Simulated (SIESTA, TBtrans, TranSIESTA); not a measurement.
# 5 layers of Pt in Fe(100), on the host's in-plane sites: electron transport, part 2 of 4

Aim: the magnetoresistance of 5 layers of Pt in Fe(100), on the host's in-plane sites. The current runs along the third cell vector; the first and last atoms are layers of the leads.

SIESTA 5.4.2, TranSIESTA 5.4.2 and TBtrans 5.4.2; LDA, numerical atomic orbitals (SZP), PseudoDojo norm-conserving files converted to PSML; Green functions with half-infinite leads (the session's first sound run).

So far. Step 2 (Bulk run of the lead): SIESTA lists orbital radii in bohr. The longest on the lead's atoms, 6.52 bohr, is 3.45 Å, so two such orbitals overlap up to 6.90 Å; the nearest atoms of layers two apart are 10.11 Å apart. The projectors of the pseudopotentials let the Hamiltonian reach a little farther than the overlap.

## 3. Self-consistent junction, 0 V, case parallel

This step: LDA, numerical atomic orbitals (SZP), PseudoDojo norm-conserving files converted to PSML; open system by non-equilibrium Green functions (TranSIESTA 5.4.2).

Now the junction itself. A periodic cycle gives a start, then the density is found from Green functions with open boundaries, summed on a complex contour that starts below the deepest valence shell.

DEV.fdf reads:

```
SystemLabel DEV
NumberOfAtoms 22
NumberOfSpecies 2
%block ChemicalSpeciesLabel
  1 26 Fe
  2 78 Pt
%endblock ChemicalSpeciesLabel
LatticeConstant 1.0 Ang
%block LatticeVectors
  2.830000 0.000000 0.000000
  0.000000 2.830000 0.000000
  0.000000 0.000000 33.820819
%endblock LatticeVectors
AtomicCoordinatesFormat Ang
%block AtomicCoordinatesAndAtomicSpecies
  0.000000 0.000000 0.707500 1
  1.415000 1.415000 2.122500 1
  0.000000 0.000000 3.537500 1
  1.415000 1.415000 4.952500 1
  0.000000 0.000000 6.367500 1
  1.415000 1.415000 7.782500 1
  0.000000 0.000000 9.197500 1
  1.415000 1.415000 10.612500 1
  0.000000 0.000000 12.296582 2
  1.415000 1.415000 14.249746 2
  0.000000 0.000000 16.202909 2
  1.415000 1.415000 18.156073 2
  0.000000 0.000000 20.109237 2
  1.415000 1.415000 21.793319 1
  0.000000 0.000000 23.208319 1
  1.415000 1.415000 24.623319 1
  0.000000 0.000000 26.038319 1
  1.415000 1.415000 27.453319 1
  0.000000 0.000000 28.868319 1
  1.415000 1.415000 30.283319 1
  0.000000 0.000000 31.698319 1
  1.415000 1.415000 33.113319 1
%endblock AtomicCoordinatesAndAtomicSpecies
%block DM.InitSpin
  1 2.50
  2 2.50
  3 2.50
  4 2.50
  5 2.50
  6 2.50
  7 2.50
  8 2.50
  14 2.50
  15 2.50
  16 2.50
  17 2.50
  18 2.50
  19 2.50
  20 2.50
  21 2.50
  22 2.50
%endblock DM.InitSpin
XC.Functional LDA
XC.Authors PW92
PAO.BasisSize SZP
PAO.EnergyShift 0.01 Ry
PAO.SplitNorm 0.15
Mesh.Cutoff 300 Ry
ElectronicTemperature 300 K
Spin polarized
MaxSCFIterations 200
SCF.MustConverge true
SCF.DM.Tolerance 0.002
SCF.H.Tolerance 0.03 eV
TS.SCF.DM.Tolerance 0.0001
TS.SCF.H.Tolerance 2.205e-04 Ry
SCF.Mixer.Method Pulay
SCF.Mixer.Weight 0.05
SCF.Mixer.History 10
WriteMullikenPop 1
%block kgrid.MonkhorstPack
  10 0 0 0.0
  0 10 0 0.0
  0 0 2 0.0
%endblock kgrid.MonkhorstPack
%block TS.Elecs
  Left
  Right
%endblock TS.Elecs
%block TS.Elec.Left
  HS ELEC.TSHS
  DM-init bulk
  chemical-potential Left
  semi-inf-direction -A3
  electrode-position 1
  bulk true
  Eta 0.0001 eV
  Out-of-core true
  tbt.Out-of-core false
%endblock TS.Elec.Left
%block TS.Elec.Right
  HS ELEC.TSHS
  DM-init bulk
  chemical-potential Right
  semi-inf-direction +A3
  electrode-position end -1
  bulk true
  Eta 0.0001 eV
  Out-of-core true
  tbt.Out-of-core false
%endblock TS.Elec.Right
%block TS.ChemPots
  Left
  Right
%endblock TS.ChemPots
%block TS.ChemPot.Left
  mu V/2
  contour.eq
    begin
      C-Left
      T-Left
    end
%endblock TS.ChemPot.Left
%block TS.Contour.C-Left
  part circle
  from -120.0 eV + V/2 to -10 kT + V/2
  points 40
  method g-legendre
%endblock TS.Contour.C-Left
%block TS.Contour.T-Left
  part tail
  from prev to inf
  points 10
  method g-fermi
%endblock TS.Contour.T-Left
%block TS.ChemPot.Right
  mu -V/2
  contour.eq
    begin
      C-Right
      T-Right
    end
%endblock TS.ChemPot.Right
%block TS.Contour.C-Right
  part circle
  from -120.0 eV - V/2 to -10 kT - V/2
  points 40
  method g-legendre
%endblock TS.Contour.C-Right
%block TS.Contour.T-Right
  part tail
  from prev to inf
  points 10
  method g-fermi
%endblock TS.Contour.T-Right
TS.Elecs.Neglect.Principal true
TS.Contours.Eq.Pole 2.5 eV
%block TS.Contours.nEq
  neq
%endblock TS.Contours.nEq
%block TS.Contour.nEq.neq
  part line
  from -|V|/2 - 5 kT to |V|/2 + 5 kT
  delta 0.02 eV
  method mid-rule
%endblock TS.Contour.nEq.neq
Diag.ParallelOverK true
SaveElectrostaticPotential true
DM.UseSaveDM true
SolutionMethod transiesta
TS.Voltage 0 eV
TS.SCF.dQ.Converge false
TS.Contours.nEq.Eta 0.005 eV
```

Run with:

```bash
> OMP_NUM_THREADS=1 mpirun -n 8 siesta DEV.fdf > parallel.scf0.out
```

What it wrote:

```text
[set-up: chosen lines alone; mixer, timer, moment and ruler lines and repeats of a warning are left out throughout]
                           *  WELCOME TO SIESTA  *
reinit: Reading from file DEV.fdf
reinit: System Label: DEV
Semicore shell(s) with  8 electrons included in the valence for Fe
Semicore shell(s) with  8 electrons included in the valence for Pt
# WARNING: This information might be incomplete!
siesta: System type = bulk
initatomlists: Number of atoms, orbitals, and projectors:     22   286   466
redata: Spin configuration                          = collinear
redata: Mesh Cutoff                                 =   300.0000 Ry
redata: Max. number of SCF Iter                     =      200
Total number of electrons:   362.000000
siesta: k-grid: Number of k-points = 116
Electrode: Left has very few k-points in the semi-infinite direction, at least 20 is recommended.
ts: Voltage                                         =    0.0000 Volts
ts: Electronic temperature                          =  300.000000 K
ts: Solution method                                 =    BTD
ts:           >> Electrodes <<
ts: >> Left
ts:   Semi-infinite direction for electrode         = negative wrt. E3
ts:   Chemical shift                                =    0.000000 eV
ts:   Electronic temperature                        =  300.000000 K
ts:   Bulk H, S in electrode region                 =    T
ts: >> Right
ts:   Semi-infinite direction for electrode         = positive wrt. E3
ts:   Chemical shift                                =    0.000000 eV
ts:   Electronic temperature                        =  300.000000 K
ts:   Bulk H, S in electrode region                 =    T
ts:            >> Residual contour <<
ts:    Number of poles                              =   16
ts:          >> Equilibrium contour <<
 Left principal cell is perfect!
 Right principal cell is perfect!
Attempting to read DM, EDM from TSDE file... Failed...
Attempting to read DM from file... Failed...
transiesta: Initialization run using siesta
InitMesh: MESH = 30 x 30 x 360 = 324000
InitMesh: Mesh cutoff (required, used) =   300.000   310.579 Ry
[...]
iscf     Eharris(eV)        E_KS(eV)     FreeEng(eV)     dDmax    Ef(eV) dHmax(eV)
   scf:    1   -65795.925306   -72409.593629   -72409.641709  0.891439 -1.580888977.919659
   scf:    2   500733.256812   102462.003633   102461.992654  9.155415-14.174962**********
   scf:    3   -89897.735605   -67762.534223   -67762.585188  8.946499 -1.235171891.579523
   scf:    4   -76488.146729   -74819.585337   -74819.637811  0.690629 -3.222809452.637697
   scf:    5   -73644.491552   -74449.165258   -74449.219965  0.307962 -3.161950613.468855
   scf:    6   -75840.097154   -75275.759463   -75275.803475  0.105922 -3.002315335.490472
   scf:    7   -75240.071717   -75258.718550   -75258.762941  0.010297 -3.024908345.765619
   scf:    8   -74163.894101   -74776.219703   -74776.277477  0.072805 -3.258275524.417473
   scf:    9   -57113.455034   -70801.841601   -70801.889135  0.638673 -2.455698**********
   scf:   10   -71244.837462   -71025.065257   -71025.113052  0.025213 -2.604358**********
   scf:   11   -72166.533775   -71605.574918   -71605.620464  0.050858 -2.649382**********
   scf:   12   -74990.965400   -75588.811686   -75588.855256  0.616681 -3.486831 79.289710
[... 46 further cycles ...]
ts-scf:   21   -92145.205664   -92145.198860   -92145.198860  0.000129 -4.601788  0.006306
ts-q:         D        E1        C1        E2        C2         dQ    Qup-Qdn
ts-q:   169.515    95.533     0.484    95.533     0.469  0.140E-03  0.383E+02
ts-scf:   22   -92145.185904   -92145.192342   -92145.192342  0.000172 -4.601788  0.005124
ts-q:   169.515    95.533     0.484    95.533     0.468  0.324E-05  0.383E+02
ts-scf:   23   -92145.218744   -92145.205597   -92145.205597  0.000175 -4.601788  0.007176
ts-q:   169.516    95.533     0.483    95.533     0.468  0.609E-04  0.384E+02
ts-scf:   24   -92145.215938   -92145.210733   -92145.210733  0.000604 -4.601788  0.010057
ts-q:   169.516    95.533     0.483    95.533     0.468  0.725E-04  0.384E+02
ts-scf:   25   -92145.226089   -92145.218406   -92145.218406  0.000094 -4.601788  0.003645
ts-q:   169.516    95.533     0.483    95.533     0.468  0.145E-03  0.384E+02
ts-scf:   26   -92145.223388   -92145.220868   -92145.220868  0.000027 -4.601788  0.004689
ts-q:   169.516    95.533     0.483    95.533     0.468  0.131E-03  0.384E+02
ts-scf:   27   -92145.220009   -92145.220444   -92145.220444  0.000008 -4.601788  0.004064
ts-q:   169.516    95.533     0.483    95.533     0.468  0.839E-04  0.384E+02
ts-scf:   28   -92145.217715   -92145.219098   -92145.219098  0.000138 -4.601788  0.003395
ts-q:   169.517    95.533     0.482    95.533     0.468  0.142E-03  0.384E+02
ts-scf:   29   -92145.208179   -92145.213612   -92145.213612  0.000291 -4.601788  0.005654
ts-q:   169.517    95.533     0.482    95.533     0.468  0.208E-03  0.384E+02
ts-scf:   30   -92145.219685   -92145.216622   -92145.216622  0.000029 -4.601788  0.003727
ts-q:   169.518    95.533     0.482    95.533     0.468  0.204E-03  0.384E+02
ts-scf:   31   -92145.216174   -92145.216399   -92145.216399  0.000103 -4.601788  0.003190
ts-q:   169.518    95.533     0.482    95.533     0.468  0.149E-03  0.384E+02
ts-scf:   32   -92145.215025   -92145.215734   -92145.215734  0.000048 -4.601788  0.002219
SCF Convergence by DM+H criterion
max |DM_out - DM_in|         :     0.0000476358
max |H_out - H_in|      (eV) :     0.0022192296
     Q(TS) - Q(dev)          :     0.0001492952
SCF cycle converged after 32 iterations
[...]
siesta: E_KS(eV) =           -75685.6659
[...]
Max    0.483937    constrained
[...]
Max    0.483937    constrained
[...]
transiesta: Charge distribution, target =    362.00000
Total charge                  [Q]  :    200.20117    161.79898    362.00015
Device                        [D]  :     91.27205     78.24564
Left                          [E1] :    54.09589     41.43710
Left                 / device [C1] :     0.26429      0.21752
Right                         [E2] :    54.09589     41.43710
Right                / device [C2] :     0.24397      0.22368
Other                         [O]  :      0.22907      0.23793
Excess charge                [dQ]  :  1.49295E-04
[...]
siesta: Final energy (eV):
siesta:  Band Struct. =  -13000.098388
siesta:       Kinetic =   31836.051269
siesta:       Hartree =   23238.389629
siesta:         Edftu =       0.000000
siesta:       Eso     =       0.000000
siesta:    Ext. field =       0.000000
siesta:         Exch. =  -10475.759489
siesta:         Corr. =    -887.428983
siesta:     Bulk bias =       0.000000
siesta:   Exch.-corr. =  -11363.188473
siesta:  Ion-electron =  -80762.709902
siesta:       Ion-ion =  -38634.208452
siesta:       Ekinion =       0.000000
siesta: D3 dispersion =       0.000000
siesta:         Total =  -75685.665930
ts:         E-dN  =       0.000000
ts:     Band Stru =   -6045.805604
ts:       Kinetic =   12936.905691
ts:      Ion-elec =  -78323.114128
ts:         Total =  -92145.215734
siesta:         Fermi =      -4.601788
siesta: Atomic forces (eV/Ang):
siesta:      1    0.000000   -0.000000    0.003454
siesta:      2   -0.000000    0.000000    0.009029
siesta:      3   -0.000000    0.000000    0.019025
siesta:      4    0.000000   -0.000000    0.065067
siesta:      5   -0.000000   -0.000000   -0.019184
siesta:      6    0.000000    0.000000    0.161172
siesta:      7   -0.000000   -0.000000   -0.329709
siesta:      8    0.000000    0.000000    0.412791
siesta:      9    0.000000   -0.000000   -0.352890
siesta:     10    0.000000   -0.000000    0.468482
siesta:     11    0.000000   -0.000000    0.001515
siesta:     12    0.000000   -0.000000   -0.471618
siesta:     13    0.000000   -0.000000    0.357743
siesta:     14    0.000000    0.000000   -0.483937
siesta:     15   -0.000000    0.000000    0.134330
siesta:     16    0.000000    0.000000    0.132133
siesta:     17    0.000000   -0.000000    0.034110
siesta:     18   -0.000000    0.000000   -0.081212
siesta:     19    0.000000    0.000000   -0.029137
siesta:     20    0.000000    0.000000   -0.013363
siesta:     21    0.000000    0.000000   -0.008793
siesta:     22   -0.000000    0.000000   -0.003217
siesta: ----------------------------------------
siesta:    Tot   -0.000000   -0.000000    0.005790
[...]
WARNING: BASIS_ENTHALPY and BASIS_HARRIS_ENTHALPY files are deprecated. They will be removed in future releases.
[...]
Mulliken Atomic Populations:
Atom #   charge [q] valence [e]      Sz [e]  Species
     1    -0.000000   16.000000    2.108322  Fe
     2    -0.000000   16.000000    2.108322  Fe
     3    -0.000009   16.000009    2.108309  Fe
     4    -0.000467   16.000467    2.107849  Fe
     5    -0.001919   16.001919    2.112501  Fe
     6    -0.005007   16.005007    2.132444  Fe
     7    -0.041621   16.041621    2.377160  Fe
     8     0.164919   15.835081    2.830939  Fe
     9    -0.136178   18.136178    0.261737  Pt
    10     0.018640   17.981360    0.006086  Pt
    11     0.003093   17.996907   -0.004550  Pt
    12     0.018726   17.981274    0.005070  Pt
    13    -0.135857   18.135857    0.260136  Pt
    14     0.166157   15.833843    2.823763  Fe
    15    -0.032843   16.032843    2.300061  Fe
    16    -0.017463   16.017463    2.199535  Fe
    17     0.000589   15.999411    2.120393  Fe
    18    -0.000931   16.000931    2.110804  Fe
    19     0.000020   15.999980    2.108342  Fe
    20     0.000002   15.999998    2.108322  Fe
    21     0.000000   16.000000    2.108322  Fe
    22     0.000000   16.000000    2.108322  Fe
-------------------------------------------
 Total    -0.000149               38.402188
[...]
Job completed
Job completed
```

The job ended after 4.7 min (8 MPI ranks of AMD EPYC 7B13 (Zen 3), shared host; peak memory 1.7 GiB).

Numbers from this step:

```yaml
orbitals: 286
excess_charge_of_the_open_region: 1.49e-4 e
```

Mulliken moment by atom:

```csv
atom,Mulliken moment (μB)
Fe1,2.11
Fe2,2.11
Fe3,2.11
Fe4,2.11
Fe5,2.11
Fe6,2.13
Fe7,2.38
Fe8,2.83
Pt9,0.26
Pt10,0.01
Pt11,-0.01
Pt12,0.01
Pt13,0.26
Fe14,2.82
Fe15,2.30
Fe16,2.20
Fe17,2.12
Fe18,2.11
Fe19,2.11
Fe20,2.11
Fe21,2.11
Fe22,2.11
```

The open region is not held to a fixed charge; it ends 1.5e-4 electron over neutrality, which is small.

(Part 2 of 4 ends here.)

[Logs are printed without paths, hosts, clocks, repeated set-up lines and the standing remarks that a program may print on its own settings, such as how far it seeks lower states.]

[Hosts, paths, dates, database ids (printed as entryN), source tags and the programs' standing remarks are cut or masked in the printed files.]

[The hand estimate by Mott's formula is printed only where it lies within 25 % of the full integral.]
